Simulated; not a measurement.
**Simulated STM of Cr monolayer on Ta(110), started antiferromagnetic**

Wanted: filled- and empty-state images of Cr monolayer on Ta(110), started antiferromagnetic.

Method: plane-wave DFT, PBE, built-in PAW, in the first sound run; inputs show where later runs differ.

**1. Starting point**

The cell holds 10 atoms: 8 Ta and 2 Cr. Cell: a = 4.681 Å, b = 3.310 Å, c = 26.106 Å, α = 90.0°, β = 90.0°, γ = 90.0°. Vacuum lies along c.

As a file:

```cif
data_structure
_symmetry_space_group_name_H-M 'P 1'
_symmetry_Int_Tables_number 1
_cell_length_a 4.6810
_cell_length_b 3.3100
_cell_length_c 26.1060
_cell_angle_alpha 90.000
_cell_angle_beta 90.000
_cell_angle_gamma 90.000
_cell_volume 404.49
loop_
_atom_site_label
_atom_site_type_symbol
_atom_site_fract_x
_atom_site_fract_y
_atom_site_fract_z
_atom_site_occupancy
Ta1 Ta 0.00000 0.00000 0.32560 1
Ta2 Ta 0.50000 0.50000 0.32560 1
Ta3 Ta 0.00000 0.50000 0.41525 1
Ta4 Ta 0.50000 0.00000 0.41525 1
Ta5 Ta 0.00000 0.00000 0.50490 1
Ta6 Ta 0.50000 0.50000 0.50490 1
Ta7 Ta 0.00000 0.50000 0.59456 1
Ta8 Ta 0.50000 0.00000 0.59456 1
Cr9 Cr 0.00000 0.00000 0.67440 1
Cr10 Cr 0.50000 0.50000 0.67440 1
```

**2. Relaxation**

The structure is relaxed first, because levels and dipoles at a surface follow the positions of the outer atoms.

The input, input.yaml:

```yaml
crystal:
  lattice:
    - [4.6810468915, 0.0, 0.0]
    - [0.0, 3.31, 0.0]
    - [0.0, 0.0, 26.1060129824]
  atoms:
    - { symbol: Ta, position: [0.0, 0.0, 0.3255954866] }
    - { symbol: Ta, position: [0.5, 0.5, 0.3255954866] }
    - { symbol: Ta, position: [0.0, 0.5, 0.4152500596] }
    - { symbol: Ta, position: [0.5, 0.0, 0.4152500596] }
    - { symbol: Ta, position: [0.0, 0.0, 0.5049046325] }
    - { symbol: Ta, position: [0.5, 0.5, 0.5049046325] }
    - { symbol: Ta, position: [0.0, 0.5, 0.5945592055] }
    - { symbol: Ta, position: [0.5, 0.0, 0.5945592055] }
    - { symbol: Cr, position: [0.0, 0.0, 0.6744045134], spin: 3.0 }
    - { symbol: Cr, position: [0.5, 0.5, 0.6744045134], spin: -3.0 }
magnetization:
  spin_polarized: true
kpoints:
  mp_grid: { grid: [6, 8, 1] }
hamiltonian:
  xc: pbe
scf:
  occupations: { method: fermi_dirac, width: 0.1 }
  convergence: { dr2_threshold: 1.0e-08 }
efield:
  axis: 3
  dipole_correction: true
  ramp_position: 0.97
  ramp_width: 0.06
relax:
  f_tol: 0.015
  max_steps: 90
  constraints: [{ sites: [0, 1, 2, 3] }]
output:
  write_potential: true
  write_density: true
  volumetric_format: npy
```

Started as:

```
dft run input.yaml --threads 4 --pin off --max-ram 6144MiB --backend cpu --events-out ev --progress --plain --runs-dir out
```

Numbers of over 12 decimals in the logs are rounded to 6 here.

What it wrote:

```text
Engine: dft, aarch64-unknown-linux-gnu
Pseudopotentials: kind: paw
Pseudopotential: Ta, paw, valence charge 13, recommended cutoff 420 eV (normal), Ta.paw
Pseudopotential: Cr, paw, valence charge 14, recommended cutoff 420 eV (normal), Cr.paw
Functional definition: PBE
  parameter kappa = 0.804
  parameter beta = 0.066725
  exchange = pbe_x(kappa = kappa, mu = beta*pi^2/3)
  correlation = pbe_c(beta = beta)
Crystal: 10 atoms, lattice volume = 404.493 Å³
Basis set: ecut = 420 eV, 7971 PW (Γ), exchange–correlation on 64×48×360 points (8 copies of the dense FFT grid, shifted against one another)
Bands: 83, of which v1, the nominal top of the filled ones, is band 66 counted from 1 (65 counted from 0)
Symmetry: 4 space group operations
k-points: 20 of 48
Non-local potential: Ta, projectors of the file, l = 0: 3, l = 1: 2, l = 2: 2, l = 3: 1
Non-local potential: Cr, projectors of the file, l = 0: 3, l = 1: 2, l = 2: 3, l = 3: 1
PAW form: soft (Blöchl's): semilocal exchange-correlation on the pseudo side does not see the compensation charge
PAW one-centre angular grid: Ta, 590 points (default); XC on 64 Gauss nodes
PAW one-centre angular grid: Cr, 590 points (default); XC on 64 Gauss nodes
Initial density: superposition of atomic densities (neutral atoms: chi_scale 0, normalization atom)
Starting moments: Σ|m| = 6 μB on 2 of 10 sites
Initial wavefunctions: pseudopotential atomic-orbital guess
Functional: x = pbe(κ = 0.804, μ = 0.219515), c = pbe(β = 0.066725)
SCF iter   1: F=—  HF=-86213.533421 eV  |F-HF|=—  |Δ(HF+E_count)|=         —  Δρ=4.03e-2 (↑4.03e-2 ↓4.03e-2)  dr2=1.74e2  dr2_m=2.60e-1  M=0.001 μB ∫|m|=5.534 μB  β_m=0.30  ethr=3.10e-3  p=-0.000 e·Å  D=-3.13e-7 V/Å  ΔV_dip=0.00 eV  dr2_dipole=4.18e-1  V_vac-E_F(+/−)=7.45/7.45 eV  ⟨swp⟩=9.4  Hψ=16847  notcnv=0
Mixer restart at iter 1: flushing history
efield: sawtooth ramp at fractional position 0.9700 (set: `efield.ramp_position`, or a place that a band, a saddle search or an elastic batch's reference lends), width 0.0600; the density the first Hamiltonian is built on has a dipole p = -0.000 e·Å; the dipole correction subtracts the counter field D = -3.13e-7 V/Å, which shifts the + side's vacuum level by +0.00 eV against the − side's; the planar-averaged density in the ramp window peaks in size at 7.3e-6 e/Å³
preconditioner: auto → LDOS  [metal: Δε(μ)=0.012 eV  Ē_g=4.556 eV  σ=0.100 eV  W_gap=0.03  n_scr=70 (ndim 8)  ℏωp=13.3 eV  f_vac=0.496  D(μ)=7.41/eV (n_scr^D=36)]
spin=Collinear: LDOS preconditioning applied to the charge; magnetization (m = ρ↑ − ρ↓) channel mixes plain (no charge-response kernel on spin).
SCF iter   2: F=—  HF=-86209.567543 eV  |F-HF|=—  |Δ(HF+E_count)|=    3.97e0  Δρ=1.88e-2 (↑1.88e-2 ↓1.88e-2)  dr2=5.46e1  dr2_m=4.00e-2  M=0.003 μB ∫|m|=5.943 μB  β_m=0.44  ethr=3.10e-3  p=0.020 e·Å  D=8.98e-3 V/Å  ΔV_dip=-0.23 eV  dr2_dipole=9.31e-1  V_vac-E_F(+/−)=6.07/6.30 eV  ⟨swp⟩=4.3  Hψ=7856  notcnv=0  defer=64
density mixer auto → msr1: a metal under ldos (density of states about μ 2.08 of a free-electron gas's, 70 screened modes)
SCF iter   3: F=—  HF=-86208.213963 eV  |F-HF|=—  |Δ(HF+E_count)|=    1.35e0  Δρ=5.49e-3 (↑5.48e-3 ↓5.49e-3)  dr2=1.55e0  dr2_m=4.83e-2  M=0.001 μB ∫|m|=6.222 μB  β_m=0.49  ethr=3.10e-3  p=0.069 e·Å  D=3.10e-2 V/Å  ΔV_dip=-0.81 eV  dr2_dipole=2.29e-1  V_vac-E_F(+/−)=3.94/4.75 eV  ⟨swp⟩=6.0  Hψ=8027  notcnv=0  defer=29
SCF iter   4: F=—  HF=-86208.247989 eV  |F-HF|=—  |Δ(HF+E_count)|=   3.40e-2  Δρ=3.62e-3 (↑3.62e-3 ↓3.62e-3)  dr2=2.60e-1  dr2_m=3.12e-2  M=0.001 μB ∫|m|=6.310 μB  β_m=0.60  ethr=1.17e-3  p=0.065 e·Å  D=2.92e-2 V/Å  ΔV_dip=-0.76 eV  dr2_dipole=9.86e-2  V_vac-E_F(+/−)=4.14/4.91 eV  ⟨swp⟩=3.0  Hψ=4433  notcnv=0  defer=28
SCF iter   5: F=—  HF=-86208.296316 eV  |F-HF|=—  |Δ(HF+E_count)|=         —  Δρ=3.87e-3 (↑3.87e-3 ↓3.87e-3)  dr2=1.93e-2  dr2_m=5.37e-2  M=0.000 μB ∫|m|=6.698 μB  β_m=0.60  ethr=1.97e-4  p=0.075 e·Å  D=3.34e-2 V/Å  ΔV_dip=-0.87 eV  dr2_dipole=1.42e-3  V_vac-E_F(+/−)=3.99/4.86 eV  ⟨swp⟩=2.0  Hψ=4839  notcnv=0  defer=30
SCF iter   6: F=—  HF=-86208.290839 eV  |F-HF|=—  |Δ(HF+E_count)|=   5.48e-3  Δρ=1.80e-3 (↑1.80e-3 ↓1.80e-3)  dr2=2.60e-2  dr2_m=1.14e-2  M=0.000 μB ∫|m|=6.753 μB  β_m=0.80  ethr=1.46e-5  p=0.075 e·Å  D=3.34e-2 V/Å  ΔV_dip=-0.87 eV  dr2_dipole=6.47e-3  V_vac-E_F(+/−)=3.97/4.84 eV  ⟨swp⟩=2.4  Hψ=4353  notcnv=0  defer=30
SCF iter   7: F=—  HF=-86208.289060 eV  |F-HF|=—  |Δ(HF+E_count)|=   1.78e-3  Δρ=1.69e-4 (↑1.69e-4 ↓1.68e-4)  dr2=3.13e-4  dr2_m=6.48e-5  M=0.000 μB ∫|m|=6.807 μB  β_m=0.75  ethr=1.46e-5  p=0.072 e·Å  D=3.24e-2 V/Å  ΔV_dip=-0.85 eV  dr2_dipole=9.80e-6  V_vac-E_F(+/−)=3.93/4.78 eV  ⟨swp⟩=2.2  Hψ=4101  notcnv=0  defer=30
SCF iter   8: F=—  HF=-86208.289038 eV  |F-HF|=—  |Δ(HF+E_count)|=   2.14e-5  Δρ=5.74e-5 (↑5.74e-5 ↓5.62e-5)  dr2=9.59e-5  dr2_m=6.30e-6  M=-0.000 μB ∫|m|=6.811 μB  β_m=0.73  ethr=2.37e-7  p=0.072 e·Å  D=3.20e-2 V/Å  ΔV_dip=-0.84 eV  dr2_dipole=1.90e-5  V_vac-E_F(+/−)=3.93/4.77 eV  ⟨swp⟩=3.0  Hψ=6579  notcnv=0  defer=30
SCF iter   9: F=—  HF=-86208.289039 eV  |F-HF|=—  |Δ(HF+E_count)|=   8.76e-7  Δρ=2.55e-5 (↑2.55e-5 ↓2.52e-5)  dr2=1.74e-5  dr2_m=1.65e-6  M=0.000 μB ∫|m|=6.815 μB  β_m=0.83  ethr=7.27e-8  p=0.072 e·Å  D=3.20e-2 V/Å  ΔV_dip=-0.84 eV  dr2_dipole=1.61e-6  V_vac-E_F(+/−)=3.93/4.77 eV  ⟨swp⟩=2.1  Hψ=4396  notcnv=0  defer=30
SCF iter  10: F=—  HF=-86208.289044 eV  |F-HF|=—  |Δ(HF+E_count)|=   4.65e-6  Δρ=7.14e-6 (↑7.14e-6 ↓6.87e-6)  dr2=2.31e-6  dr2_m=8.91e-8  M=-0.000 μB ∫|m|=6.818 μB  β_m=0.82  ethr=1.32e-8  p=0.071 e·Å  D=3.18e-2 V/Å  ΔV_dip=-0.83 eV  dr2_dipole=3.67e-7  V_vac-E_F(+/−)=3.94/4.77 eV  ⟨swp⟩=2.1  Hψ=4520  notcnv=0  defer=30
SCF iter  11: F=—  HF=-86208.289044 eV  |F-HF|=—  |Δ(HF+E_count)|=   2.91e-7  Δρ=2.62e-6 (↑2.36e-6 ↓2.62e-6)  dr2=1.11e-7  dr2_m=1.69e-8  M=0.000 μB ∫|m|=6.819 μB  β_m=0.84  ethr=1.75e-9  p=0.071 e·Å  D=3.18e-2 V/Å  ΔV_dip=-0.83 eV  dr2_dipole=1.94e-8  V_vac-E_F(+/−)=3.94/4.77 eV  ⟨swp⟩=2.2  Hψ=4449  notcnv=0  defer=26
SCF iter  12: F=—  HF=-86208.289044 eV  |F-HF|=—  |Δ(HF+E_count)|=   7.47e-8  Δρ=1.44e-6 (↑1.04e-6 ↓1.44e-6)  dr2=1.35e-8  dr2_m=3.50e-9  M=-0.000 μB ∫|m|=6.819 μB  β_m=0.75  ethr=8.42e-11  p=0.071 e·Å  D=3.18e-2 V/Å  ΔV_dip=-0.83 eV  dr2_dipole=2.06e-11  V_vac-E_F(+/−)=3.94/4.77 eV  ⟨swp⟩=3.1  Hψ=6660  notcnv=0  defer=26
[...]
SCF iter   2: F=—  HF=-86208.290844 eV  |F-HF|=—  |Δ(HF+E_count)|=   8.49e-4  Δρ=4.95e-4 (↑4.95e-4 ↓4.95e-4)  dr2=3.87e-2  dr2_m=3.22e-4  M=0.000 μB ∫|m|=6.848 μB  β_m=0.54  ethr=5.25e-5  p=0.072 e·Å  D=3.21e-2 V/Å  ΔV_dip=-0.84 eV  dr2_dipole=7.48e-3  V_vac-E_F(+/−)=3.94/4.78 eV  ⟨swp⟩=1.2  Hψ=3848  notcnv=0  defer=26
density mixer auto → msr1: a metal under ldos (density of states about μ 2.46 of a free-electron gas's, 70 screened modes)
SCF iter   3: F=—  HF=-86208.289997 eV  |F-HF|=—  |Δ(HF+E_count)|=   8.47e-4  Δρ=9.13e-5 (↑9.10e-5 ↓9.13e-5)  dr2=3.32e-4  dr2_m=9.32e-6  M=-0.000 μB ∫|m|=6.849 μB  β_m=0.51  ethr=2.93e-5  p=0.072 e·Å  D=3.21e-2 V/Å  ΔV_dip=-0.84 eV  dr2_dipole=4.50e-5  V_vac-E_F(+/−)=3.93/4.77 eV  ⟨swp⟩=1.1  Hψ=3322  notcnv=0  defer=26
SCF iter   4: F=—  HF=-86208.289909 eV  |F-HF|=—  |Δ(HF+E_count)|=   8.72e-5  Δρ=3.93e-5 (↑3.93e-5 ↓3.91e-5)  dr2=2.94e-5  dr2_m=1.69e-6  M=-0.000 μB ∫|m|=6.846 μB  β_m=0.57  ethr=2.51e-7  p=0.072 e·Å  D=3.20e-2 V/Å  ΔV_dip=-0.84 eV  dr2_dipole=8.53e-6  V_vac-E_F(+/−)=3.93/4.77 eV  ⟨swp⟩=3.0  Hψ=5755  notcnv=0  defer=26
SCF iter   5: F=—  HF=-86208.289922 eV  |F-HF|=—  |Δ(HF+E_count)|=   1.26e-5  Δρ=1.40e-5 (↑1.40e-5 ↓1.40e-5)  dr2=2.36e-6  dr2_m=2.37e-7  M=0.000 μB ∫|m|=6.846 μB  β_m=0.62  ethr=2.22e-8  p=0.071 e·Å  D=3.19e-2 V/Å  ΔV_dip=-0.83 eV  dr2_dipole=3.54e-7  V_vac-E_F(+/−)=3.93/4.77 eV  ⟨swp⟩=2.0  Hψ=4178  notcnv=0  defer=26
SCF iter   6: F=—  HF=-86208.289924 eV  |F-HF|=—  |Δ(HF+E_count)|=   2.46e-6  Δρ=7.71e-6 (↑7.71e-6 ↓6.77e-6)  dr2=3.96e-7  dr2_m=1.22e-7  M=-0.000 μB ∫|m|=6.845 μB  β_m=0.80  ethr=1.79e-9  p=0.071 e·Å  D=3.19e-2 V/Å  ΔV_dip=-0.83 eV  dr2_dipole=9.20e-11  V_vac-E_F(+/−)=3.93/4.77 eV  ⟨swp⟩=2.1  Hψ=4528  notcnv=0  defer=26
SCF iter   7: F=—  HF=-86208.289925 eV  |F-HF|=—  |Δ(HF+E_count)|=   5.58e-7  Δρ=3.56e-6 (↑3.56e-6 ↓2.21e-6)  dr2=2.44e-7  dr2_m=9.43e-9  M=0.000 μB ∫|m|=6.845 μB  β_m=0.68  ethr=3.00e-10  p=0.071 e·Å  D=3.19e-2 V/Å  ΔV_dip=-0.83 eV  dr2_dipole=3.05e-8  V_vac-E_F(+/−)=3.93/4.77 eV  ⟨swp⟩=3.0  Hψ=6665  notcnv=0  defer=26
SCF iter   8: F=—  HF=-86208.289925 eV  |F-HF|=—  |Δ(HF+E_count)|=   9.56e-9  Δρ=1.02e-6 (↑1.02e-6 ↓9.63e-7)  dr2=9.15e-9  dr2_m=3.02e-9  M=-0.000 μB ∫|m|=6.845 μB  β_m=0.84  ethr=1.85e-10  p=0.071 e·Å  D=3.19e-2 V/Å  ΔV_dip=-0.83 eV  dr2_dipole=1.30e-9  V_vac-E_F(+/−)=3.93/4.77 eV  ⟨swp⟩=2.0  Hψ=5721  notcnv=0  defer=26
SCF iter   9: F=—  HF=-86208.289925 eV  |F-HF|=—  |Δ(HF+E_count)|=   1.78e-8  Δρ=2.82e-7 (↑2.82e-7 ↓2.40e-7)  dr2=1.42e-8  dr2_m=7.43e-11  M=0.000 μB ∫|m|=6.845 μB  β_m=0.75  ethr=6.93e-12  p=0.071 e·Å  D=3.19e-2 V/Å  ΔV_dip=-0.83 eV  dr2_dipole=6.91e-9  V_vac-E_F(+/−)=3.93/4.77 eV  ⟨swp⟩=3.4  Hψ=6410  notcnv=0  defer=26
SCF iter  10: F=-86208.289925 eV  HF=-86208.289925 eV  |F-HF|=9.76e-9  |Δ(HF+E_count)|=  6.69e-10  Δρ=3.15e-7 (↑1.50e-7 ↓3.15e-7)  dr2=6.76e-9  dr2_m=5.28e-11  M=-0.000 μB ∫|m|=6.845 μB  ethr=6.93e-12  p=0.071 e·Å  D=3.19e-2 V/Å  ΔV_dip=-0.83 eV  dr2_dipole=3.31e-9  V_vac-E_F(+/−)=3.93/4.77 eV  ⟨swp⟩=7.5  Hψ=19187  notcnv=0
SCF 3 converged in 10 iterations: F = -86208.289925 eV  dr2 = 6.76e-9
relax step   3: F+E_penalty+E_count = -86208.28992500 eV  Δ(F+E_penalty+E_count) = -8.811e-4 eV  max|allowed force component| = 6.574e-3 eV/Å  Δτ_max = 0.0125 Å  (10 SCF iters, accepted)
NSCF: frozen V_eff on 20 k-points
the band table was solved once a step of the walk had ended and its energy, with any forces and stress, was formed, with the checks that follow a solve (17741 applications of the Hamiltonian). They found nothing against the state; the energy, forces and stress were not computed again (output.eigenvalues in the input reference)
WARN: The output density's exchange-correlation potential varies sharply where the density is thin. Do not read a vacuum level from v_tot or v_xc, or from such a field of the output density. On a cell that repeats whose density bears no net charge and no dipole along the vacuum's axis use v_es (v_loc + v_h of the components); under efield.dipole_correction with no amplitude use v_es + v_field, which holds any externa [...]
SCF converged after 10 iterations
Magnetization: -0.0000 μB (66.0000 up, 66.0000 down)
Absolute magnetization: 6.8475 μB (∫|ρ↑−ρ↓|, with the PAW one-centre terms)
Spin contamination: 2.9237 ħ² per cell (⟨S²⟩ above its minimum at these occupations)
Per-site moments (μB) at R_I (Å): [(0.00419139, 1.182449), (-0.00419143, 1.182449), (-0.00231649, 1.180776), (0.00231653, 1.180776), (-0.035760, 1.180776), (0.035760, 1.180776), (-0.129468, 1.100436), (0.129469, 1.100436), (2.836808, 1.100436), (-2.836810, 1.100436)]
Free energy (F): -86208.289925 eV
Harris-Foulkes:  -86208.289925 eV  (|F-HF|=9.76e-9)
Internal energy: -86207.844441 eV  (E = F + TS)
E sigma→0 (E₀):  -86208.067183 eV
Entropy (-TS):   -0.445484 eV (-44.548 meV/atom)
Fermi energy:    5.403524 eV
Dipole field:    D = 0.031832 V/Å  (p = 0.071157 e·Å, saw-weighted, corrected)
Work function:   Φ+ = 3.9354 eV   Φ− = 4.7664 eV
Levels:          The Fermi level and band energies are counted from a zero that moves with the ramp; work functions are not
--- Per-component energies (eV) ---
  E_band       = -2878.500667
  E_kinetic    = 3598.979935
  E_local      = -148253.782009  (includes V_loc(G=0)·N_el)
  E_nonlocal   = 285.407251
  E_hartree    = 72428.982421
  E_xc         = -2016.806445
  E_vxc        = -1974.806783  (∫ρ·V_xc dr)
  E_paw        = -69569.117915  (= ΣΔE_a)
  E_vpaw       = -1391.652933  (= ΣTr[D̂ρ^β])
  E_aug_tail   = 0.001849  (compensation charges beyond the density's cutoff)
  E_efield     = 0.001133  (sawtooth field / dipole correction)
  E_vefield    = -0.616438  (∫n·V_field dr)
  E_ewald      = 57318.489340
  E_smearing   = -0.445484  (= −TS)
  E_closure    = 0.000000  (closes the sum)
  Σ components = -86208.289925   (vs F -86208.289925, Δ=0.00e0)
--- Forces (eV/Å), atoms counted from 1 ---
  atom   1  Ta     0.00000000     0.00000000     0.40576474
  atom   2  Ta     0.00000000     0.00000000     0.40576463
  atom   3  Ta     0.00000000     0.00000000    -0.40679449
  atom   4  Ta     0.00000000     0.00000000    -0.40679448
  atom   5  Ta     0.00000000     0.00000000     0.00158435
  atom   6  Ta     0.00000000     0.00000000     0.00158517
  atom   7  Ta     0.00000000     0.00000000    -0.00657423
  atom   8  Ta     0.00000000     0.00000000    -0.00656687
  atom   9  Cr     0.00000000     0.00000000     0.00603546
  atom  10  Cr     0.00000000     0.00000000     0.00603619
  max |Σ_I F_I| component: 4.05e-5 eV/Å
--- Band table (eV; the first three rows and the last of 40) ---
  k-point 0 ↑: bands = [... 62 lower, 5.4706, 5.5561, 5.8074, 5.8578, 5.9287, 6.2123, 6.4465, 6.5434, ... 13 higher]
  k-point 1 ↑: bands = [... 62 lower, 5.0791, 5.2402, 5.6326, 5.7168, 5.7678, 6.0356, 6.1591, 6.3109, ... 13 higher]
  k-point 2 ↑: bands = [... 62 lower, 4.8484, 4.9503, 5.0767, 5.3805, 5.5411, 5.6550, 5.7442, 6.1516, ... 13 higher]
  k-point 19 ↓: bands = [... 62 lower, 5.0947, 5.1375, 5.4247, 5.9448, 5.9802, 6.0241, 6.0384, 6.7603, ... 13 higher]
--- Relaxed structure (3 steps of the walk, 2 accepted, 0 SCFs on fresh bases) ---
  F+E_penalty+E_count = -86208.28992500 eV   max|allowed force component| = 6.574e-3 eV/Å
  atoms:
    - { symbol: Ta, position: [0.0, 0.0, 0.3255954866] }
    - { symbol: Ta, position: [0.500000, 0.500000, 0.3255954866] }
    - { symbol: Ta, position: [0.0, 0.500000, 0.415250] }
    - { symbol: Ta, position: [0.500000, 0.0, 0.415250] }
    - { symbol: Ta, position: [0.0, 0.0, 0.504714] }
    - { symbol: Ta, position: [0.500000, 0.500000, 0.504714] }
    - { symbol: Ta, position: [0.0, 0.500000, 0.594738] }
    - { symbol: Ta, position: [0.500000, 0.0, 0.594738] }
    - { symbol: Cr, position: [0.0, 0.0, 0.674885] }
    - { symbol: Cr, position: [0.500000, 0.500000, 0.674885] }
```

Run time: 1.9 min. Hardware: 4 threads of Arm Neoverse V2, shared host; peak memory 1.6 GiB.

The steps of the relaxation:

```
step  energy less that of the first step (eV)  largest force component (eV/Å)
   1                                   0.0000                          0.0634
   2                                   0.0018                          0.1386
   3                                  -0.0009                          0.0066
```

Relaxation step 2 was tried and not accepted.

The run keeps the 4 symmetry operations that it works with, so distortions that break them were not tested.

The atoms that moved most (Å):

```
atom     dx     dy     dz  length
Cr10  0.000  0.000  0.013   0.013
 Cr9  0.000  0.000  0.013   0.013
```

This step gave:

* energy at zero smearing: -86208.0672 eV
* work function, upper face: 3.935 eV
* work function, lower face: 4.766 eV
* dipole along the normal: 0.07116 e·Å
* step between the vacuum levels: -0.8310 eV

Site moment by atom:

```
atom  site moment (μB)
 Ta1              0.00
 Ta2              0.00
 Ta3              0.00
 Ta4              0.00
 Ta5             -0.04
 Ta6              0.04
 Ta7             -0.13
 Ta8              0.13
 Cr9              2.84
Cr10             -2.84
```

The relaxation took 3 steps and lowered the energy by 8.8e-4 eV; the largest force on the free atoms ends at 0.0066 eV/Å.

The work function of the upper face is 3.94 eV.

(Part 1 of 3 ends here.)

[Logs are printed without paths, hosts, clocks, repeated set-up lines and the standing remarks that a program may print on its own settings, such as how far it seeks lower states.]

[Hosts, paths, dates, database ids (printed as entryN), source tags and the programs' standing remarks are cut or masked in the printed files.]
